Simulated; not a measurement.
Entries from a set of simulations; values are calculated unless marked as measured.

## Lattice dynamics of Zn2C (model cell, started as antifluorite)

Symmetry: Fm-3m, No. 225, cubic system. The conventional cell has a = 5.130 Å, b = 5.130 Å, c = 5.130 Å, α = 90.00°, β = 90.00°, γ = 90.00°. Nearest to C lie 8 Zn at 2.22 Å. Zn has 4 C at 2.22 Å nearest. Farther neighbours are not listed.

```xyz
3
Lattice="0.0000 2.5650 2.5650 2.5650 0.0000 2.5650 2.5650 2.5650 0.0000" Properties=species:S:1:pos:R:3 pbc="T T T"
C     0.0000    0.0000    0.0000
Zn    1.2825    1.2825    1.2825
Zn    3.8476    3.8476    3.8476
```

| Item | Value |
| --- | --- |
| method | DFT PBEsol, scalar-relativistic, plane waves, PAW |
| program | unnamed code |
| settings of one run | cutoff 420 eV, 12×12×12 k-mesh, 4×4×4 q-mesh, Methfessel-Paxton occupations, smearing width 0.15 eV |
| cost | 2 runs, 2.4 min in all on 4 threads of AMD EPYC 9R45, shared host (the runs of this entry) |
| notes | The structure was built from a prototype and need not be the compound’s stable phase. The program’s warnings: phonon interpolation lacks dipole term, phonon interpolation lacks quadrupole term and unresolved pair at count. With no gap, or one that is small against the smearing, the frequencies hang on the k mesh and the smearing, most of all near Kohn anomalies. The starting cell was built on a prototype and not taken from a measurement, so the phase need not exist. These are harmonic frequencies at zero temperature: anharmonic shifts, linewidths and thermal expansion are left out. |
| space group (within 0.01 Å) | Fm-3m |
| volume per atom | 11.3 Å³ |
| electronic character | no gap on this mesh |
| highest optical mode at the zone centre (no LO-TO term) | 264 cm⁻¹ |
| lowest optical zone-centre mode | 208 cm⁻¹ |
| lowest mode on the q mesh (acoustic modes at Γ apart) | 38.0 cm⁻¹ |
| highest frequency on the path or at a solved wavevector | 523 cm⁻¹ |
| zero-point energy per atom | 45.3 meV |
| heat capacity at 300 K | 21.8 J/(mol atoms K) |
| vibrational entropy at 300 K | 27.5 J/(mol atoms K) |
| Debye temperature (second moment) | 522 K |
| imaginary modes on the 4×4×4 q mesh | none |

The structure is a minimum as far as tested: no mode is imaginary at the 8 irreducible wavevectors of the 4×4×4 mesh, and the softest away from the acoustic zeros lies at 38 cm⁻¹. The optical modes at Γ span 208 to 264 cm⁻¹.

[Logs are printed without paths, hosts, clocks, repeated set-up lines and the standing remarks that a program may print on its own settings, such as how far it seeks lower states.]

[Hosts, paths, dates, database ids (printed as entryN), source tags and the programs' standing remarks are cut or masked in the printed files.]
